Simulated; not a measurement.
Records of electronic-structure calculations.

```cif
data_sni2
_symmetry_space_group_name_H-M 'P 1'
_symmetry_Int_Tables_number 1
_cell_length_a 4.4681
_cell_length_b 4.4681
_cell_length_c 35.5600
_cell_angle_alpha 90.000
_cell_angle_beta 90.000
_cell_angle_gamma 120.000
_cell_volume 614.80
loop_
_atom_site_label
_atom_site_type_symbol
_atom_site_fract_x
_atom_site_fract_y
_atom_site_fract_z
_atom_site_occupancy
I1 I 0.66667 0.33333 0.44713 1
Sn2 Sn 0.00000 0.00000 0.50000 1
I3 I 0.33333 0.66667 0.55287 1
_calc_subject 'The 1T-SnI2 monolayer between two gates'
_calc_method 'plane-wave DFT, PBE-D3(BJ), built-in PAW (and 1 further level or step)'
_calc_program 'unnamed code'
_calc_settings_of_one_run 'cutoff 420 eV, 36×36×1 k-mesh, Fermi-Dirac occupations, smearing width 0.02585 eV, 1 layers, stack 1T-SnI2 monolayer, gates two, alike, added electrons 0, PAW set soft 2, distance from the layer to a gate 6 Å'
_calc_cost '12 runs, 15 min in all on 4 threads of Arm Neoverse V1, shared host (the runs of this entry)'
_calc_notes 'The program’s warnings: xc potential rough in thin density. Spin-orbit coupling is left out, which matters for the bands of elements this heavy.'
_calc_gap_with_uncharged_gates '2.08 eV'
_calc_gate_voltage_at_6x1e13_holes_per_cm2 '-3.73 V'
_calc_fermi_level_shift_at_6x1e13_holes_per_cm2 '-1.10 eV'
_calc_gate_voltage_at_6x1e13_electrons_per_cm2 '+4.01 V'
_calc_fermi_level_shift_at_6x1e13_electrons_per_cm2 '+1.41 eV'
_calc_total_capacitance_near_4x1e13_holes_per_cm2 '3.56 µF/cm²'
_calc_mean_quantum_capacitance_near_4x1e13_holes_per_cm2 '152 µF/cm²'
```

[Logs are printed without paths, hosts, clocks, repeated set-up lines and the standing remarks that a program may print on its own settings, such as how far it seeks lower states.]

[Hosts, paths, dates, database ids (printed as entryN), source tags and the programs' standing remarks are cut or masked in the printed files.]

[Maps of the electrostatic potential energy from the program leave out the sawtooth potential of an applied field or a dipole correction, so their vacuum need not be flat; planar profiles and work functions include it.]
